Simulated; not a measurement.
# Li wire along [111], 5 atoms a period: bands by functional and under strain, part 2 of 4

Wanted: the relaxed geometry and the bands of the Li wire along [111], 5 atoms a period.

DFT PBE, plane waves, PAW; relaxation of a wire's period (the session's first sound run).

So far. Step 2 (Relaxation of atoms and period): The cell's length comes to 3.059 Å with spin left out.

**3. The wire at its relaxed period**

This step: DFT PBE, plane waves, PAW; channels and complex bands of a perfect wire.

At the relaxed period the Bloch states of the perfect wire are found at each energy: those that move forward count the open channels, and those that decay describe how a disturbance dies away inside the wire itself. An energy step of 0.035 eV is under the 0.039 eV that the program asks for its thermal average at 300 K.

input.yaml reads:

```yaml
crystal:
  lattice:
    - [11.665, 0.0, 0.0]
    - [0.0, 11.013, 0.0]
    - [0.0, 0.0, 3.0585818592]
  atoms:
    - { symbol: Li, position: [0.541111066, 0.423478632, 0.80781046] }
    - { symbol: Li, position: [0.43869594, 0.624323559, 0.299403374] }
    - { symbol: Li, position: [0.776114365, 0.431052462, 0.302004243] }
    - { symbol: Li, position: [0.285752545, 0.450633401, 0.793149476] }
    - { symbol: Li, position: [0.666828782, 0.634299557, 0.797632447] }
kpoints:
  mp_grid: { grid: [1, 1, 27] }
  band_path: { path: ["Γ", Z], npoints: 50 }
scf:
  occupations: { method: fermi_dirac, width: 0.05 }
hamiltonian:
  xc: pbe
output:
  transmission:
    e_range: [-2, 2]
    de: 0.035
    kmesh: [1, 1]
    reduced_basis: true
    leads: [[0, 0]]
  dos: { e_range: [-5, 4] }
  write_potential: true
  write_density: true
  volumetric_format: npy
  elf: true
```

Launch:

```sh
$ dft run input.yaml --threads 8 --pin off --max-ram 16384MiB --backend cpu --events-out ev --progress --plain --runs-dir out
```

Numbers of over 12 decimals in the logs are rounded to 6 here.

The program printed:

```text
[...]
Crystal: 5 atoms, lattice volume = 392.926 Å³
Basis set: ecut = 420 eV, 7629 PW (Γ)
Bands: 13, of which v1, the nominal top of the filled ones, is band 8 counted from 1 (7 counted from 0)
Symmetry: 1 space group operations
[...]
k-points: 14 of 27 (time reversal used)
[...]
SCF iter   1: F=—  HF=-1021.275959 eV  |F-HF|=—  |Δ(HF+E_count)|=         —  Δρ=1.54e-3  dr2=1.21e-1  ethr=1.77e-3  ⟨swp⟩=7.9  Hψ=1414  notcnv=0
[...]
SCF iter   7: F=-1021.267230 eV  HF=-1021.267230 eV  |F-HF|=1.62e-8  |Δ(HF+E_count)|=   4.66e-7  Δρ=1.22e-6  dr2=2.23e-8  ethr=6.67e-10  ⟨swp⟩=4.8  Hψ=684  notcnv=0
SCF 1 converged in 7 iterations: F = -1021.267230 eV  dr2 = 2.23e-8
[...]
NSCF: frozen V_eff on 51 k-points
transmission: 4 of 24 steps passed
transmission: 8 of 24 steps passed
[...]
transmission: 24 of 24 steps passed
WARN: The output density's exchange-correlation potential varies sharply where the density is thin. Do not read a vacuum level from v_tot or v_xc, or from such a field of the output density. On a cell that repeats whose density bears no net charge and no dipole along the vacuum's axis use v_es (v_loc + v_h of the components); under efield.dipole_correction with no amplitude use v_es + v_field, which holds any externa [...]
SCF converged after 7 iterations
Free energy (F): -1021.267230 eV
[...]
Internal energy: -1021.243083 eV  (E = F + TS)
E sigma→0 (E₀):  -1021.255156 eV
Entropy (-TS):   -0.024147 eV (-4.829 meV/atom)
Fermi energy:    -1.829604 eV
[...]
--- Band table (eV; the first three rows and the last of 14) ---
  k-point 0: bands = [... 4 lower, -48.7547, -4.5093, -3.4101, -2.5827, -2.1028, -1.3042, -1.1564, -0.6193, ... 1 higher]
  k-point 1: bands = [... 4 lower, -48.7546, -4.4930, -3.3935, -2.5652, -2.0836, -1.2852, -1.1348, -0.5982, ... 1 higher]
  k-point 2: bands = [... 4 lower, -48.7544, -4.4441, -3.3438, -2.5130, -2.0261, -1.2284, -1.0701, -0.5349, ... 1 higher]
  k-point 13: bands = [... 4 lower, -48.7492, -1.8937, -1.3909, -1.0390, -0.8027, 0.4592, 1.4258, 1.8807, ... 1 higher]
--- Transmission ---
  basis      : 1135 plane waves across, 4 finite elements along
  points     : 1, standing for a mesh of 1 x 1
  filling    : by the input's occupations and mesh, since the crystals that have channels conduct as metals do. If one of these is a semiconductor, that mesh has misplaced its level
  energies   : 115 from -2.000000 to 1.990000 eV about the Fermi level, 0.035000 eV apart; the leads are filled to 0.000000 eV, and channels, transmission and decay are at -0.005000 eV
  crystal 0  : Li5, at the sites [0, 0], period 3.0586 Å: whole cells are its period
    offset         : up to 0.0000 Å between an atom of the period and one for which it stands
    filled         : 1.3 meV over the level at which it is neutral
    channels       : 4.000000e0 a spin
    conductance    : 2.2519e14 S/m² at 300 K; may be off by some 0.0 % by where its bands' edges are placed, 0.3 % from the distance to neutral
```

It took 41 s on 8 threads of AMD EPYC 9R14 (Zen 4), shared host; peak memory 1.6 GiB; 3.9 min of CPU time.

Numbers from this step:

- channels at the energy nearest the Fermi level, one spin: 4
- conductance of the lead as this run defines it: 3.734 G₀
- band gap: 0 eV

The open channels of the lead, one spin by energy, zero at the Fermi level:

```
energy (eV)  open channels of the lead, one spin
      -2.00                                    1
      -1.90                                    1
      -1.79                                    1
      -1.69                                    1
      -1.58                                    2
      -1.48                                    2
      -1.37                                    2
      -1.23                                    2
      -1.12                                    2
      -1.02                                    2
      -0.92                                    2
      -0.81                                    2
      -0.70                                    3
      -0.60                                    3
      -0.49                                    3
      -0.39                                    3
      -0.28                                    3
      -0.18                                    4
      -0.07                                    4
      -0.01                                    4
       0.07                                    3
       0.17                                    3
       0.28                                    3
       0.38                                    4
       0.48                                    4
       0.59                                    5
       0.69                                    6
       0.80                                    6
       0.91                                    5
       1.01                                    4
       1.11                                    4
       1.22                                    5
       1.36                                    5
       1.47                                    4
       1.57                                    4
       1.68                                    4
       1.78                                    4
       1.89                                    4
       1.99                                    4
```

The slowest values at each energy, most degenerate partners merged, listed up to 1.5 1/Å. The Im kz of the slowest decaying states by energy, zero at the Fermi level:

```
energy (eV)  decay 1 (Å⁻¹)  decay 2 (Å⁻¹)  decay 3 (Å⁻¹)  decay 4 (Å⁻¹)
     -2.000          0.381          0.631          0.711          0.839
     -1.790          0.270          0.577          0.667          0.805
     -1.615          0.109          0.527          0.628          0.775
     -1.405          0.460          0.578          0.738          0.751
     -1.195          0.380          0.522          0.699          0.712
     -0.985          0.276          0.460          0.657          0.670
     -0.810          0.137          0.400          0.619          0.633
     -0.600          0.313          0.570          0.586          0.699
     -0.390          0.187          0.516          0.535          0.658
     -0.215          0.466          0.489          0.621          0.669
     -0.005          0.396          0.427          0.574          0.624
      0.205         0.0312          0.309          0.355          0.522
      0.415          0.183          0.263          0.465          0.523
      0.590          0.149          0.411          0.474          0.689
      0.800          0.334          0.407          0.645          0.756
      1.010         0.0241          0.234          0.327          0.598
      1.185         0.0832         0.0966          0.239          0.556
      1.395         0.0227          0.146          0.500          0.644
      1.605          0.172          0.438          0.599          0.648
      1.815          0.107          0.187          0.364          0.551
```

The electronic bands at the labelled points (eV, zero at the Fermi level):

```
  point  band 6  band 7  band 8  band 9  band 10  band 11
      Γ   -2.68   -1.58   -0.75   -0.27     0.53     0.67
halfway   -1.94   -0.84    0.01    0.58     1.31     1.65
      Z    0.03    0.35    0.84    1.00     2.31     3.26
```

The electronic bands as a text plot (rows in eV, shown from -2.7 to 1.4 only):

```
    1.3 |*  *********         ***  ****        *******
    1.1 |***              **** ****         ***       ********
    1.0 |             **** ****           **         *****    ***
    0.8 |     *************            ***        ***     ** ****
    0.6 |*************              ***        ***         **
    0.5 |****                    ***       ****          **  ***
    0.3 |                     ***        **          ****       *
    0.1 |                *****        ***          **
   -0.1 |           *****         ****           **           ***
   -0.2 |***********          ****             **           **
   -0.4 |                *****             ****           **
   -0.6 |           *****                **            ***
   -0.7 |***********                  ***             *
   -0.9 |                         ****              **
   -1.1 |                     ****                **
   -1.2 |                *****                 ***
   -1.4 |          ******                   ***
   -1.6 |**********                       **
   -1.7 |                              ***
   -1.9 |                          ****
   -2.1 |                       ***
   -2.3 |                  *****
   -2.4 |             *****
   -2.6 |*************
         Γ                                                      Z
```

Valence density in the ca plane at fractional y = 0.423, with atoms of Li within 0.2 Å of it. It is the smooth field of the valence electrons, not physical close to the nuclei.

Values in e/Å³, 24 rows by 16 columns, each cell a mean:
```
0.0 0.0 0.0 0.0 0.0 0.0 0.0 0.0 0.0 0.0 0.0 0.0 0.0 0.0 0.0 0.0
0.0 0.0 0.0 0.0 0.0 0.0 0.0 0.0 0.0 0.0 0.0 0.0 0.0 0.0 0.0 0.0
0.0 0.0 0.0 0.0 0.0 0.0 0.0 0.0 0.0 0.0 0.0 0.0 0.0 0.0 0.0 0.0
0.0 0.0 0.0 0.0 0.1 0.1 0.1 0.0 0.0 0.0 0.0 0.0 0.0 0.0 0.0 0.0
0.0 0.1 0.2 1.3 3.1 3.8 2.5 0.8 0.1 0.1 0.0 0.0 0.0 0.0 0.0 0.0
0.1 0.1 0.4 2.1 5.0 6.1 4.0 1.3 0.2 0.1 0.1 0.1 0.1 0.1 0.1 0.1
0.1 0.1 0.1 0.2 0.4 0.5 0.3 0.1 0.1 0.1 0.1 0.1 0.1 0.1 0.1 0.1
0.1 0.1 0.1 0.1 0.1 0.1 0.1 0.1 0.1 0.1 0.1 0.1 0.1 0.1 0.1 0.1
0.1 0.1 0.1 0.1 0.1 0.1 0.1 0.1 0.1 0.1 0.1 0.1 0.1 0.1 0.1 0.1
0.1 0.1 0.1 0.1 0.1 0.1 0.1 0.1 0.1 0.1 0.1 0.2 0.5 0.6 0.4 0.2
0.2 0.1 0.0 0.1 0.0 0.1 0.1 0.1 0.1 0.1 0.3 2.0 5.1 6.6 4.7 1.7
0.2 0.1 0.0 0.1 0.0 0.1 0.0 0.0 0.0 0.1 0.2 1.1 2.9 3.8 2.6 0.9
0.1 0.0 0.0 0.0 0.0 0.0 0.0 0.0 0.0 0.0 0.1 0.1 0.1 0.1 0.1 0.1
0.1 0.1 0.1 0.1 0.1 0.1 0.1 0.1 0.1 0.1 0.1 0.1 0.1 0.1 0.1 0.1
0.1 0.1 0.1 0.1 0.1 0.1 0.1 0.1 0.1 0.1 0.1 0.1 0.1 0.1 0.1 0.1
0.1 0.1 0.1 0.1 0.1 0.1 0.1 0.1 0.1 0.1 0.1 0.1 0.2 0.2 0.1 0.1
0.1 0.1 0.0 0.1 0.1 0.1 0.1 0.1 0.1 0.1 0.2 1.1 2.5 2.8 1.7 0.5
0.1 0.0 0.0 0.0 0.0 0.0 0.0 0.0 0.0 0.1 0.2 0.9 2.1 2.4 1.4 0.4
0.0 0.0 0.0 0.0 0.0 0.0 0.0 0.0 0.0 0.0 0.0 0.0 0.1 0.1 0.1 0.0
0.0 0.0 0.0 0.0 0.0 0.0 0.0 0.0 0.0 0.0 0.0 0.0 0.0 0.0 0.0 0.0
0.0 0.0 0.0 0.0 0.0 0.0 0.0 0.0 0.0 0.0 0.0 0.0 0.0 0.0 0.0 0.0
0.0 0.0 0.0 0.0 0.0 0.0 0.0 0.0 0.0 0.0 0.0 0.0 0.0 0.0 0.0 0.0
0.0 0.0 0.0 0.0 0.0 0.0 0.0 0.0 0.0 0.0 0.0 0.0 0.0 0.0 0.0 0.0
0.0 0.0 0.0 0.0 0.0 0.0 0.0 0.0 0.0 0.0 0.0 0.0 0.0 0.0 0.0 0.0
```
Columns run along c (3.1 Å), rows up along a (11.7 Å). Atoms in or near the plane, at fractional coordinates: Li at (0.81, 0.54), Li at (0.30, 0.78).

ELF in the ca plane at fractional y = 0.423, with atoms of Li within 0.2 Å of it. It is the smooth field of the valence electrons, not physical close to the nuclei.

Values in units of 1e-1, 24 rows by 16 columns, each cell a mean:
```
4.0 3.9 3.9 3.8 3.8 3.8 3.8 3.8 3.9 4.0 4.0 4.0 4.1 4.1 4.1 4.0
6.2 5.8 5.5 5.1 4.9 4.8 4.9 5.2 5.6 6.0 6.3 6.5 6.6 6.7 6.6 6.4
6.9 5.3 3.6 2.5 1.9 1.8 2.0 2.8 4.2 5.9 7.3 8.0 8.3 8.4 8.3 7.9
3.6 1.1 0.3 0.2 0.7 1.0 0.5 0.2 0.5 1.7 4.9 7.9 8.8 9.0 8.7 7.1
0.6 0.1 1.7 6.8 8.9 9.1 8.5 5.1 0.7 0.2 1.4 6.1 8.9 9.0 8.4 4.4
0.8 0.1 2.5 8.1 9.6 9.7 9.3 6.5 1.1 0.2 1.6 6.4 9.0 9.0 8.6 4.6
4.5 1.7 0.6 1.0 2.0 2.3 1.6 0.7 0.8 2.4 5.8 8.3 8.9 9.0 8.8 7.7
7.8 7.0 5.7 4.6 4.0 3.8 4.1 4.9 6.1 7.3 8.0 8.2 8.2 8.2 8.2 8.1
5.3 6.4 7.2 7.5 7.6 7.7 7.6 7.5 7.1 6.3 5.2 4.2 3.6 3.4 3.6 4.3
0.4 1.3 3.5 5.9 7.0 7.3 6.9 5.6 3.1 1.1 0.4 1.0 2.3 2.8 2.2 0.8
1.7 0.1 0.8 3.3 6.0 6.4 5.7 2.8 0.6 0.1 2.4 8.1 9.4 9.7 9.4 7.5
0.8 0.2 1.1 3.9 6.0 6.4 5.8 3.4 0.9 0.2 1.2 5.5 7.9 8.2 7.7 4.8
1.3 2.7 4.8 6.4 7.0 7.2 7.0 6.2 4.5 2.5 1.1 0.6 0.7 0.9 0.7 0.6
6.7 7.4 7.7 7.9 7.9 8.0 7.9 7.8 7.6 7.2 6.6 5.8 5.2 5.1 5.4 6.0
7.0 7.9 8.4 8.6 8.6 8.6 8.6 8.5 8.1 7.4 6.3 5.2 4.5 4.4 4.9 5.8
1.5 3.8 7.1 8.7 9.1 9.2 8.9 7.9 5.1 2.2 0.8 0.6 1.0 1.1 0.7 0.6
0.3 0.4 2.9 7.6 9.2 9.2 8.6 4.8 0.9 0.2 1.5 5.8 8.0 8.2 7.1 3.0
0.2 0.2 2.2 7.1 9.1 9.1 8.3 4.0 0.5 0.2 1.5 6.0 8.3 8.5 7.2 3.1
0.5 1.9 5.4 8.3 9.0 9.1 8.7 6.8 3.0 0.8 0.2 0.3 0.8 0.9 0.4 0.2
4.3 6.2 7.7 8.3 8.6 8.6 8.5 8.0 6.9 5.0 3.3 2.2 1.7 1.6 1.9 2.8
6.0 6.4 6.7 7.0 7.1 7.1 7.0 6.8 6.5 6.1 5.7 5.3 5.0 5.0 5.2 5.5
4.3 4.3 4.4 4.4 4.5 4.5 4.4 4.4 4.4 4.3 4.2 4.2 4.1 4.1 4.1 4.2
2.4 2.4 2.4 2.4 2.4 2.4 2.4 2.4 2.4 2.4 2.5 2.5 2.5 2.5 2.5 2.4
2.3 2.3 2.3 2.3 2.3 2.3 2.3 2.3 2.3 2.3 2.3 2.3 2.3 2.3 2.3 2.3
```
Columns run along c (3.1 Å), rows up along a (11.7 Å). Atoms in or near the plane, at fractional coordinates: Li at (0.81, 0.54), Li at (0.30, 0.78).

Electrostatic potential energy in the ca plane at fractional y = 0.423, with atoms of Li within 0.2 Å of it. With pseudopotentials it is smooth inside the atoms' cores, unlike the true potential.

Ten even steps from '0' (-30 eV) to '9' (1 eV), each cell a mean:
```
9999999999999999
9999999999999999
9999888999999999
8887666788899999
8741000257889998
8630000147889998
8876445678999999
9999888999999999
9999999999998889
7899999988764446
4789999887300001
5789999987521012
8899999998877677
9999999999999999
9999999999998899
8899999998776667
6889999887410013
6788999887421013
8889999988776667
9999999999988888
9999999999999999
9999999999999999
9999999999999999
9999999999999999
```
Columns run along c (3.1 Å; values clipped at the 3rd and 97th percentile), rows up along a (11.7 Å). Atoms in or near the plane, at fractional coordinates: Li at (0.81, 0.54), Li at (0.30, 0.78).

By hand: the program gives 2.2519 × 10^14 S/m² over the cell's cross-section of 128.47 Å² = 1.285 × 10^-18 m², so one cell conducts 2.893 × 10^-4 S. Divided by G0 = 2e²/h = 7.748 × 10^-5 S this is 3.73 G0, a resistance of 3.46 kΩ.

At the computed energy nearest the Fermi level there are 4 channels a spin, and the thermal average gives 3.73 G₀.

**4. Levels at the same atoms, level LDA, cutoff 420 eV**

This step: DFT LDA, plane waves, PAW; bands of a perfect wire at the PBE geometry.

The atoms stay at the PBE geometry and the functional changes. At fixed atoms LDA and the gradient-corrected functionals usually give like bands; this run checks that. Against the first PBE run of this kind, the mesh along the wire has 20 points against 27.

input.yaml, the sections that differ from step 3:

```yaml
kpoints:
  mp_grid: { grid: [1, 1, 20] }
  band_path: { path: ["Γ", Z], npoints: 50 }
hamiltonian:
  xc: lda
# crystal, scf: as in step 3
# output: removed
```

The program printed:

```text
[...]
Crystal: 5 atoms, lattice volume = 392.926 Å³
Basis set: ecut = 420 eV, 7629 PW (Γ)
Bands: 13, of which v1, the nominal top of the filled ones, is band 8 counted from 1 (7 counted from 0)
Symmetry: 1 space group operations
[...]
k-points: 11 of 20 (time reversal used)
[...]
SCF iter   1: F=—  HF=-1005.874136 eV  |F-HF|=—  |Δ(HF+E_count)|=         —  Δρ=2.80e-3  dr2=1.37e-1  ethr=1.77e-3  ⟨swp⟩=7.7  Hψ=1075  notcnv=0
[...]
SCF iter   7: F=-1005.837249 eV  HF=-1005.837249 eV  |F-HF|=4.22e-9  |Δ(HF+E_count)|=   2.69e-7  Δρ=1.69e-6  dr2=3.94e-8  ethr=6.67e-10  ⟨swp⟩=4.3  Hψ=496  notcnv=0
SCF 1 converged in 7 iterations: F = -1005.837249 eV  dr2 = 3.94e-8
[...]
SCF converged after 7 iterations
Free energy (F): -1005.837249 eV
[...]
Internal energy: -1005.814561 eV  (E = F + TS)
E sigma→0 (E₀):  -1005.825905 eV
Entropy (-TS):   -0.022688 eV (-4.538 meV/atom)
Fermi energy:    -1.895895 eV
[...]
--- Band table (eV; the first three rows and the last of 11) ---
  k-point 0: bands = [... 4 lower, -47.9498, -4.5557, -3.4654, -2.6433, -2.1769, -1.3845, -1.2571, -0.7212, ... 1 higher]
  k-point 1: bands = [... 4 lower, -47.9497, -4.5265, -3.4356, -2.6118, -2.1421, -1.3499, -1.2179, -0.6827, ... 1 higher]
  k-point 2: bands = [... 4 lower, -47.9493, -4.4390, -3.3464, -2.5179, -2.0379, -1.2474, -1.1004, -0.5676, ... 1 higher]
  k-point 10: bands = [... 4 lower, -47.9437, -1.8966, -1.5771, -1.0909, -0.9289, 0.3799, 1.3302, 1.8644, ... 1 higher]
```

The job ended after 2 s (8 threads; peak memory 0.71 GiB).

Numbers from this step:

```yaml
energy_at_zero_smearing: -1005.8259 eV
```

Electronic bands along the path, in eV, zero at the Fermi level:

```
  point  band 6  band 7  band 8  band 9  band 10  band 11
      Γ   -2.66   -1.57   -0.75   -0.28     0.51     0.64
halfway   -1.93   -0.84    0.01    0.57     1.29     1.62
      Z    0.00    0.32    0.81    0.97     2.28     3.23
```

The electronic bands as a text plot (rows in eV, shown from -2.7 to 1.4 only):

```
    1.3 |*  *********         *** *****        *******
    1.1 |***              **** ***          ***       *******
    0.9 |             *********           **         *****   ****
    0.8 |      ***********             ***       ****     ** ****
    0.6 |*************              ***        **          **
    0.4 |**                      ***       ****          **  ***
    0.3 |                     ***       ***          ****       *
    0.1 |                *****        **           **
   -0.1 |           *****         ****           **           ***
   -0.2 |***********          ****             **           **
   -0.4 |                *****             ****           **
   -0.6 |          ******                **            ***
   -0.7 |**********                   ***             *
   -0.9 |                         ****              **
   -1.1 |                     ****                **
   -1.2 |                *****                  **
   -1.4 |          ******                   ****
   -1.6 |**********                       **
   -1.7 |                              ***
   -1.9 |                          ****
   -2.1 |                       ***
   -2.2 |                  *****
   -2.4 |             *****
   -2.6 |*************
         Γ                                                      Z
```

Bands cross the Fermi level, as under PBE at the relaxed period.

(Continued in part 3 of 4.)

[Logs are printed without paths, hosts, clocks, repeated set-up lines and the standing remarks that a program may print on its own settings, such as how far it seeks lower states.]

[Hosts, paths, dates, database ids (printed as entryN), source tags and the programs' standing remarks are cut or masked in the printed files.]
